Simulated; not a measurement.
**1T-NiSe2 monolayer in a perpendicular field**

Aim: how the 1T-NiSe2 monolayer screens a field along its normal, and what the field does to its bands. A positive field points along +c.

Program: an electronic-structure code. Level of theory: plane-wave DFT, PBE-D3(BJ), built-in PAW. Results are calculated unless marked as measured.

**1. Set-up**

The cell holds 3 atoms: 2 Se and 1 Ni. Cell: a = 3.550 Å, b = 3.550 Å, c = 35.441 Å, α = 90.0°, β = 90.0°, γ = 120.0°. Vacuum lies along c.

**2. Relaxing the slab**

The starting cell is a guess, so the in-plane lattice and the atoms are relaxed first, with the slab cut off from its images along the normal.

Input file input.yaml:

```yaml
crystal:
  lattice:
    - [3.55, 0.0, 0.0]
    - [-1.775, 3.0743901834, 0.0]
    - [0.0, 0.0, 35.4414840308]
  atoms:
    - { symbol: Se, position: [0.6666666667, 0.3333333333, 0.4683776781] }
    - { symbol: Ni, position: [0.0, 0.0, 0.5] }
    - { symbol: Se, position: [0.3333333333, 0.6666666667, 0.5316223219] }
  periodic: [true, true, false]
kpoints:
  mp_grid: { grid: [12, 12, 1] }
hamiltonian:
  xc: pbe
  dispersion: d3bj
scf:
  occupations: { method: fermi_dirac, width: 0.05 }
  convergence: { dr2_threshold: 1.0e-09 }
relax:
  f_tol: 0.004
  max_steps: 90
  cell: {}
output:
  write_potential: true
  write_density: true
  volumetric_format: npy
```

Run with:

```bash
> dft run input.yaml --threads 2 --pin off --max-ram 3072MiB --backend cpu --events-out ev --progress --plain --runs-dir out
```

Numbers of over 12 decimals in the logs are rounded to 6 here.

The log of the run:

```text
Warning: relax.cell: scf.convergence.dr2_threshold = 1e-9 eV is looser than the 2.00194948056e-10 eV advised for a relaxation that steers and ends on the stress (1e-10 eV for each atom of the cell: 3, times the square of relax.cell.stress_2d_tol = 0.05 N/m over 12.2 Å (the atoms' height at the walk's start and 5 Å past either face), 4.084e-2 GPa, over a crystal's default 0.05). What an SCF threshold leaves in a stress goes as its square root, and in the free energy as the threshold itself, and one threshold admits the most on a small cell: [figures from the program's tests cut] Set scf.convergence.dr2_threshold to 2.00194948056e-10 eV or tighter. [rest of the remark cut]
Engine: dft, x86_64-unknown-linux-gnu
Pseudopotentials: kind: paw
Pseudopotential: Se, paw, valence charge 16, recommended cutoff 420 eV (normal), Se.paw
Pseudopotential: Ni, paw, valence charge 18, recommended cutoff 420 eV (normal), Ni.paw
Functional definition: PBE
  parameter kappa = 0.804
  parameter beta = 0.066725
  exchange = pbe_x(kappa = kappa, mu = beta*pi^2/3)
  correlation = pbe_c(beta = beta)
Crystal: 3 atoms, lattice volume = 386.811 Å³
Basis set: ecut = 420 eV, 7481 PW (Γ), exchange–correlation on 48×48×480 points (8 copies of the dense FFT grid, shifted against one another)
Bands: 30, of which v1, the nominal top of the filled ones, is band 25 counted from 1 (24 counted from 0)
Symmetry: 12 space group operations
Space group: P-3m1 (ITA 164), of the structure as read, at distance tolerance 7.3e-5 Å
k-points: 19 of 144
Non-local potential: Se, projectors of the file, l = 0: 2, l = 1: 2, l = 2: 3, l = 3: 1
Non-local potential: Ni, projectors of the file, l = 0: 3, l = 1: 2, l = 2: 3, l = 3: 1
PAW form: soft (Blöchl's): semilocal exchange-correlation on the pseudo side does not see the compensation charge
PAW one-centre angular grid: Se, 590 points (default); XC on 64 Gauss nodes
PAW one-centre angular grid: Ni, 590 points (default); XC on 64 Gauss nodes
Initial density: superposition of atomic densities (neutral atoms: chi_scale 0, normalization atom), corrected by the library's trained network
Initial wavefunctions: pseudopotential atomic-orbital guess
Functional: x = pbe(κ = 0.804, μ = 0.219515), c = pbe(β = 0.066725)
SCF iter   1: F=—  HF=-16779.263462 eV  |F-HF|=—  |Δ(HF+E_count)|=         —  Δρ=3.42e-3  dr2=3.68e-2  ethr=1.77e-3  ⟨swp⟩=13.4  Hψ=3531  notcnv=0
preconditioner: auto → LDOS  [insulator: Δε(μ)=0.393 eV  Ē_g=8.981 eV  σ=0.050 eV  W_gap=0.96  n_scr=20 (ndim 8)  ℏωp=8.9 eV  f_vac=0.829  D(μ)=0.10/eV (n_scr^D=2)  ε∞_Penn≈2.0  β→1.0]
SCF iter   2: F=—  HF=-16779.268569 eV  |F-HF|=—  |Δ(HF+E_count)|=   5.11e-3  Δρ=7.91e-3  dr2=1.81e-1  ethr=7.35e-5  ⟨swp⟩=4.2  Hψ=1606  notcnv=0
SCF iter   3: F=—  HF=-16779.256037 eV  |F-HF|=—  |Δ(HF+E_count)|=   1.25e-2  Δρ=2.78e-3  dr2=2.26e-2  ethr=7.35e-5  ⟨swp⟩=3.6  Hψ=1317  notcnv=0
SCF iter   4: F=—  HF=-16779.254000 eV  |F-HF|=—  |Δ(HF+E_count)|=   2.04e-3  Δρ=2.97e-4  dr2=2.91e-4  ethr=4.52e-5  ⟨swp⟩=2.9  Hψ=953  notcnv=0
SCF iter   5: F=—  HF=-16779.253872 eV  |F-HF|=—  |Δ(HF+E_count)|=   1.27e-4  Δρ=2.40e-4  dr2=1.35e-4  ethr=5.82e-7  ⟨swp⟩=3.0  Hψ=964  notcnv=0
SCF iter   6: F=—  HF=-16779.253855 eV  |F-HF|=—  |Δ(HF+E_count)|=   1.76e-5  Δρ=4.73e-5  dr2=4.58e-6  ethr=2.70e-7  ⟨swp⟩=2.9  Hψ=818  notcnv=0
SCF iter   7: F=—  HF=-16779.253910 eV  |F-HF|=—  |Δ(HF+E_count)|=   5.49e-5  Δρ=7.21e-5  dr2=1.64e-5  ethr=9.17e-9  ⟨swp⟩=3.5  Hψ=1314  notcnv=0
SCF iter   8: F=—  HF=-16779.253908 eV  |F-HF|=—  |Δ(HF+E_count)|=   1.56e-6  Δρ=7.67e-6  dr2=2.14e-7  ethr=9.17e-9  ⟨swp⟩=3.2  Hψ=938  notcnv=0
SCF iter   9: F=—  HF=-16779.253908 eV  |F-HF|=—  |Δ(HF+E_count)|=   1.43e-7  Δρ=6.65e-7  dr2=3.44e-9  ethr=4.29e-10  ⟨swp⟩=2.9  Hψ=951  notcnv=0
SCF iter  10: F=-16779.253908 eV  HF=-16779.253908 eV  |F-HF|=7.49e-10  |Δ(HF+E_count)|=   9.68e-9  Δρ=1.29e-7  dr2=4.34e-11  ethr=2.00e-12  ⟨swp⟩=12.4  Hψ=4531  notcnv=0
SCF 1 converged in 10 iterations: F = -16779.253908 eV  dr2 = 4.34e-11
  greatest PAW one-centre occupation: 1.000 electrons in one spin orbital (limit 2), on the Ni atom at site 1 (counted from 0), in its partial waves of l = 1
relax step   1: F+E_penalty+E_count = -16779.25390828 eV  Δ(F+E_penalty+E_count) = +0.000e0 eV  max|allowed force component| = 1.262e0 eV/Å  Δτ_max = 0.0000 Å  P = +1.935 N/m  Ω = 386.811 Å³  fix = [c, alpha, beta]  reactions: c +0.000 N/m  (10 SCF iters, accepted)
Crystal: 3 atoms, lattice volume = 373.921 Å³
Basis set: ecut = 420 eV, 7277 PW (Γ), exchange–correlation on 48×48×480 points (8 copies of the dense FFT grid, shifted against one another)
Initial density: handed on by an earlier stage of this run
Initial wavefunctions: those handed on with the density
iter 1 solved again at ethr=8.96e-5 eV; its pass at ethr=3.10e-3 eV (dr2=4.48e-2 eV) is discarded
SCF iter   1: F=—  HF=-16779.406892 eV  |F-HF|=—  |Δ(HF+E_count)|=         —  Δρ=5.67e-3  dr2=4.64e-2  ethr=8.96e-5  ⟨swp⟩=3.0  Hψ=3797  notcnv=0
preconditioner: auto → LDOS  [metal: Δε(μ)=0.097 eV  Ē_g=8.802 eV  σ=0.050 eV  W_gap=0.39  n_scr=22 (ndim 8)  ℏωp=9.0 eV  f_vac=0.820  D(μ)=0.60/eV (n_scr^D=6)  β→1.0]
SCF iter   2: F=—  HF=-16779.413919 eV  |F-HF|=—  |Δ(HF+E_count)|=   7.03e-3  Δρ=7.41e-3  dr2=1.44e-1  ethr=8.96e-5  ⟨swp⟩=3.2  Hψ=1203  notcnv=0  recentre
SCF iter   3: F=—  HF=-16779.402611 eV  |F-HF|=—  |Δ(HF+E_count)|=   1.13e-2  Δρ=3.29e-3  dr2=2.62e-2  ethr=8.96e-5  ⟨swp⟩=3.5  Hψ=1391  notcnv=0  defer=1
SCF iter   4: F=—  HF=-16779.400511 eV  |F-HF|=—  |Δ(HF+E_count)|=   2.10e-3  Δρ=3.39e-4  dr2=3.85e-4  ethr=5.23e-5  ⟨swp⟩=2.2  Hψ=894  notcnv=0  defer=1
SCF iter   5: F=—  HF=-16779.400493 eV  |F-HF|=—  |Δ(HF+E_count)|=   1.83e-5  Δρ=9.40e-5  dr2=2.79e-5  ethr=7.70e-7  ⟨swp⟩=3.1  Hψ=1208  notcnv=0  defer=1
SCF iter   6: F=—  HF=-16779.400502 eV  |F-HF|=—  |Δ(HF+E_count)|=   8.89e-6  Δρ=1.70e-5  dr2=1.20e-6  ethr=5.59e-8  ⟨swp⟩=3.3  Hψ=1111  notcnv=0  defer=1
SCF iter   7: F=—  HF=-16779.400536 eV  |F-HF|=—  |Δ(HF+E_count)|=   3.45e-5  Δρ=2.87e-6  dr2=4.10e-8  ethr=2.40e-9  ⟨swp⟩=3.2  Hψ=1072  notcnv=0  defer=1
SCF iter   8: F=—  HF=-16779.400537 eV  |F-HF|=—  |Δ(HF+E_count)|=   6.22e-7  Δρ=2.61e-6  dr2=1.78e-8  ethr=8.20e-11  ⟨swp⟩=3.1  Hψ=1198  notcnv=0  defer=1
SCF iter   9: F=—  HF=-16779.400537 eV  |F-HF|=—  |Δ(HF+E_count)|=   2.24e-7  Δρ=6.16e-7  dr2=1.17e-9  ethr=3.55e-11  ⟨swp⟩=2.3  Hψ=795  notcnv=0  defer=1
SCF iter  10: F=-16779.400537 eV  HF=-16779.400537 eV  |F-HF|=4.73e-9  |Δ(HF+E_count)|=   1.00e-9  Δρ=1.10e-7  dr2=3.53e-11  ethr=2.00e-12  ⟨swp⟩=10.5  Hψ=3917  notcnv=0
[...]
SCF iter   2: F=—  HF=-16779.401250 eV  |F-HF|=—  |Δ(HF+E_count)|=   1.43e-5  Δρ=7.46e-5  dr2=9.23e-6  ethr=1.52e-7  ⟨swp⟩=2.3  Hψ=1110  notcnv=0
SCF iter   3: F=—  HF=-16779.401247 eV  |F-HF|=—  |Δ(HF+E_count)|=   3.16e-6  Δρ=2.56e-5  dr2=1.88e-6  ethr=1.85e-8  ⟨swp⟩=3.0  Hψ=1203  notcnv=0
SCF iter   4: F=—  HF=-16779.401277 eV  |F-HF|=—  |Δ(HF+E_count)|=   3.03e-5  Δρ=2.13e-5  dr2=1.01e-6  ethr=3.77e-9  ⟨swp⟩=3.0  Hψ=1230  notcnv=0
SCF iter   5: F=—  HF=-16779.401277 eV  |F-HF|=—  |Δ(HF+E_count)|=   2.03e-7  Δρ=3.60e-6  dr2=1.26e-7  ethr=2.01e-9  ⟨swp⟩=2.1  Hψ=740  notcnv=0
SCF iter   6: F=—  HF=-16779.401277 eV  |F-HF|=—  |Δ(HF+E_count)|=   7.07e-8  Δρ=1.23e-6  dr2=9.30e-9  ethr=2.53e-10  ⟨swp⟩=3.3  Hψ=1034  notcnv=0
SCF iter   7: F=—  HF=-16779.401277 eV  |F-HF|=—  |Δ(HF+E_count)|=   4.84e-8  Δρ=7.63e-7  dr2=2.69e-9  ethr=1.86e-11  ⟨swp⟩=3.3  Hψ=1263  notcnv=0
SCF iter   8: F=-16779.401277 eV  HF=-16779.401277 eV  |F-HF|=3.82e-10  |Δ(HF+E_count)|=   1.24e-8  Δρ=2.41e-7  dr2=1.72e-10  ethr=2.00e-12  ⟨swp⟩=10.7  Hψ=3871  notcnv=0
SCF 3 converged in 8 iterations: F = -16779.401277 eV  dr2 = 1.72e-10
relax step   3: F+E_penalty+E_count = -16779.40127707 eV  Δ(F+E_penalty+E_count) = -7.399e-4 eV  max|allowed force component| = 1.693e-2 eV/Å  Δτ_max = 0.0083 Å  P = -0.042 N/m  Ω = 374.360 Å³  energy of the carried Pulay correction = +2.810e-4 eV  fix = [c, alpha, beta]  reactions: c -0.000 N/m  (8 SCF iters, accepted)
[...]
relax step   4: F+E_penalty+E_count = -16779.40130456 eV  Δ(F+E_penalty+E_count) = -2.749e-5 eV  max|allowed force component| = 3.701e-4 eV/Å  Δτ_max = 0.0020 Å  P = -0.001 N/m  Ω = 374.465 Å³  energy of the carried Pulay correction = +2.786e-4 eV  fix = [c, alpha, beta]  reactions: c -0.000 N/m  (6 SCF iters, accepted)
Initial wavefunctions: pseudopotential atomic-orbital guess (no wavefunctions were taken with the density)
iter 1 solved again at ethr=3.96e-7 eV; its pass at ethr=3.10e-3 eV (dr2=1.98e-4 eV) is discarded
SCF iter   1: F=—  HF=-16779.400989 eV  |F-HF|=—  |Δ(HF+E_count)|=         —  Δρ=1.10e-5  dr2=7.90e-8  ethr=3.96e-7  ⟨swp⟩=5.9  Hψ=5421  notcnv=0
eigensolver tolerance schedule: the retry pair's looser diagonalisation over-reported the residual by 2506.71 of it (diagonalisation noise at 0.47 of the residual, at the tolerance the schedule requests for it); recorded, not acted on — ethr = c·dr2/N_el stays at c = 1.0e-1
preconditioner: auto → LDOS  [metal: Δε(μ)=0.092 eV  Ē_g=8.823 eV  σ=0.050 eV  W_gap=0.37  n_scr=22 (ndim 8)  ℏωp=9.0 eV  f_vac=0.821  D(μ)=0.61/eV (n_scr^D=6)  β→1.0]
SCF iter   2: F=—  HF=-16779.401045 eV  |F-HF|=—  |Δ(HF+E_count)|=   5.57e-5  Δρ=6.56e-5  dr2=1.13e-5  ethr=1.58e-10  ⟨swp⟩=5.1  Hψ=1941  notcnv=0
SCF iter   3: F=—  HF=-16779.401043 eV  |F-HF|=—  |Δ(HF+E_count)|=   2.24e-6  Δρ=3.70e-5  dr2=3.92e-6  ethr=1.58e-10  ⟨swp⟩=4.0  Hψ=1384  notcnv=0
SCF iter   4: F=—  HF=-16779.401044 eV  |F-HF|=—  |Δ(HF+E_count)|=   8.28e-7  Δρ=1.02e-5  dr2=2.68e-7  ethr=1.58e-10  ⟨swp⟩=3.0  Hψ=1238  notcnv=0
SCF iter   5: F=—  HF=-16779.401044 eV  |F-HF|=—  |Δ(HF+E_count)|=   1.76e-7  Δρ=2.05e-6  dr2=1.29e-8  ethr=1.58e-10  ⟨swp⟩=2.5  Hψ=926  notcnv=0
SCF iter   6: F=—  HF=-16779.401044 eV  |F-HF|=—  |Δ(HF+E_count)|=   5.21e-8  Δρ=7.39e-7  dr2=1.38e-9  ethr=2.58e-11  ⟨swp⟩=2.1  Hψ=749  notcnv=0
iter 7 met the thresholds in force, and the SCF goes on: an eigenvalue changes by 2.13 meV, over its tolerance of 1.05 meV (output.eigenvalues, Limitations)
SCF iter   7: F=-16779.401044 eV  HF=-16779.401044 eV  |F-HF|=4.15e-10  |Δ(HF+E_count)|=   5.86e-9  Δρ=1.53e-7  dr2=5.59e-11  ethr=2.00e-12  ⟨swp⟩=16.9  Hψ=4558  notcnv=0
iter 8 met the thresholds in force, and the SCF goes on: an eigenvalue changes by 1.86 meV, over its tolerance of 1.00 meV (output.eigenvalues, Limitations)
SCF iter   8: F=-16779.401044 eV  HF=-16779.401044 eV  |F-HF|=2.04e-10  |Δ(HF+E_count)|=  1.46e-10  Δρ=9.76e-9  dr2=2.13e-13  ethr=1.00e-12  ⟨swp⟩=8.0  Hψ=3294  notcnv=0
Mixer restart at iter 8: flushing history
SCF iter   9: F=-16779.401044 eV  HF=-16779.401044 eV  |F-HF|=7.28e-11  |Δ(HF+E_count)|=  3.60e-10  Δρ=4.22e-8  dr2=7.38e-12  ethr=1.00e-12  ⟨swp⟩=6.8  Hψ=3040  notcnv=0
SCF 5 converged in 9 iterations: F = -16779.401044 eV  dr2 = 7.38e-12
relax step   5: F+E_penalty+E_count = -16779.40104392 eV  Δ(F+E_penalty+E_count) = +2.606e-4 eV  max|allowed force component| = 4.936e-4 eV/Å  Δτ_max = 0.0000 Å  P = +0.000 N/m  Ω = 374.465 Å³  fix = [c, alpha, beta]  reactions: c +0.000 N/m  stress off target by 3.83e-4 N/m on what of the cell is left free  SCF on the basis re-selected at this cell (its energy is not comparable with the rows above)  (9 SCF iters)
basis re-selected at this cell: Δ(F+E_penalty+E_count) = +2.606e-4 eV, ΔP = +0.001 N/m vs the last step (what re-selecting the basis moved, of the pressure what is left beyond the Pulay correction that the steps carried, after the strain that the cell walked since its last selection, with what the two solves' SCF thresholds leave and, on support functions, any second-order correction that the steps lacked; it is no m [...]
SCF converged after 9 iterations
an eigenvalue changed by more than its tolerance at an iteration that met the thresholds in force, so the SCF went on 2 times, its first undamped step at iteration 8: the last check found none over its tolerance
Free energy (F): -16779.401044 eV
Harris-Foulkes:  -16779.401044 eV  (|F-HF|=7.28e-11)
Internal energy: -16779.395370 eV  (E = F + TS)
E sigma→0 (E₀):  -16779.398207 eV
Entropy (-TS):   -0.005674 eV (-1.891 meV/atom)
Fermi energy:    -4.898147 eV
--- Per-component energies (eV) ---
  E_band       = -1911.208635
  E_kinetic    = 518.601209
  E_local      = -171273.848774  (includes V_loc(G=0)·N_el)
  E_nonlocal   = -556.568281
  E_hartree    = 84896.024874
  E_xc         = -292.927115
  E_vxc        = -305.325587  (∫ρ·V_xc dr)
  E_paw        = -5451.647632  (= ΣΔE_a)
  E_vpaw       = -86.115860  (= ΣTr[D̂ρ^β])
  E_aug_tail   = -0.000647  (compensation charges beyond the density's cutoff)
  E_ewald      = 75381.766820
  E_disp       = -0.795825  (pairwise vdW)
  E_smearing   = -0.005674  (= −TS)
  E_closure    = -0.000000  (closes the sum)
  Σ components = -16779.401044   (vs F -16779.401044, Δ=0.00e0)
--- Forces (eV/Å), atoms counted from 1 ---
  atom   1  Se     0.00000000    -0.00000000    -0.00049357
  atom   2  Ni     0.00000000     0.00000000     0.00000000
  atom   3  Se     0.00000000     0.00000000     0.00049357
  max |Σ_I F_I| component: 1.16e-18 eV/Å
--- 2D stress c σ (N/m, compression-positive) ---
        0.000383      -0.000000       0.000000
       -0.000000       0.000383       0.000000
        0.000000       0.000000       0.000000
  P = ½ c Tr σ = 0.0004 N/m
--- Band table (eV; the first three rows and the last of 19) ---
  k-point 0: bands = [... 21 lower, -6.6972, -5.9858, -4.9026, -4.9026, -3.3440, -3.3440, -0.7186, -0.3831, ... 1 higher]
  k-point 1: bands = [... 21 lower, -6.7773, -5.8549, -5.3038, -5.0233, -3.7658, -3.3903, -0.5578, -0.2766, ... 1 higher]
  k-point 2: bands = [... 21 lower, -7.0127, -5.9761, -5.5450, -5.3630, -4.5669, -3.4747, -0.1862, 0.0073, ... 1 higher]
  k-point 18: bands = [... 21 lower, -8.1355, -7.3307, -6.6589, -6.6589, -4.4982, -4.4982, 1.0163, 2.7156, ... 1 higher]
  the weakly bound empty levels are not read free of the cell's end (no_gap_told)
--- Relaxed structure (4 steps of the walk, 4 accepted, 1 SCFs on fresh bases) ---
  F+E_penalty+E_count = -16779.40104392 eV   max|allowed force component| = 4.936e-4 eV/Å   (the final SCF, on the basis selected at the relaxed cell)
  cell:  # Å, volume = 374.4653 Å³
    - [3.492887, 0.0, 0]
    - [-1.746443, 3.024929, 0]
    - [0, 0, 35.4414840308]
  atoms:
    - { symbol: Se, position: [0.666667, 0.333333, 0.464487] }
    - { symbol: Ni, position: [0, 0, 0.500000] }
    - { symbol: Se, position: [0.333333, 0.666667, 0.535513] }
```

Wall time 26 s (2 threads of Intel Xeon Platinum 8375C at 2.90GHz (Ice Lake), shared host); peak memory 0.74 GiB.

This run has no spin polarisation, although Ni can carry a moment.

Relaxation path:

```
step  energy less that of the first step (eV)  largest force component (eV/Å)  volume (Å³)
   1                                   0.0000                          1.2618       386.81
   2                                  -0.1466                          0.0851       373.92
   3                                  -0.1474                          0.0169       374.36
   4                                  -0.1474                          0.0004       374.47
  5*                                  -0.1471                          0.0005       374.47
```

Relaxation steps marked * repeat the geometry before them on a plane-wave basis chosen anew for their cell, so energy and pressure can jump there.

Forces are held to the 12 operations that the run works with; a distortion that breaks them can't arise in this run.

```
cell as run  before  after  change
      a (Å)   3.550  3.493  -1.6 %
      b (Å)   3.550  3.493  -1.6 %
```

The atoms that moved most (Å, along periodic axes as changes of fractional coordinates times the final cell, across vacuum about the mean position):

```
atom     dx     dy      dz  length
 Se1  0.000  0.000  -0.138   0.138
 Se3  0.000  0.000   0.138   0.138
```

Final coordinates:

```xyz
3
Lattice="3.4929 0.0000 0.0000 -1.7464 3.0249 0.0000 0.0000 0.0000 35.4415" Properties=species:S:1:pos:R:3
Se    1.7464    1.0083   16.4621
Ni    0.0000    0.0000   17.7207
Se    0.0000    2.0166   18.9794
```

This step gave:

- energy at zero smearing: -16779.3982 eV

The lattice constant a goes from 3.550 to 3.493 Å.

(Continued in part 2 of 3.)

[Logs are printed without paths, hosts, clocks, repeated set-up lines and the standing remarks that a program may print on its own settings, such as how far it seeks lower states.]

[Hosts, paths, dates, database ids (printed as entryN), source tags and the programs' standing remarks are cut or masked in the printed files.]

[Maps of the electrostatic potential energy from the program leave out the sawtooth potential of an applied field or a dipole correction, so their vacuum need not be flat; planar profiles and work functions include it.]
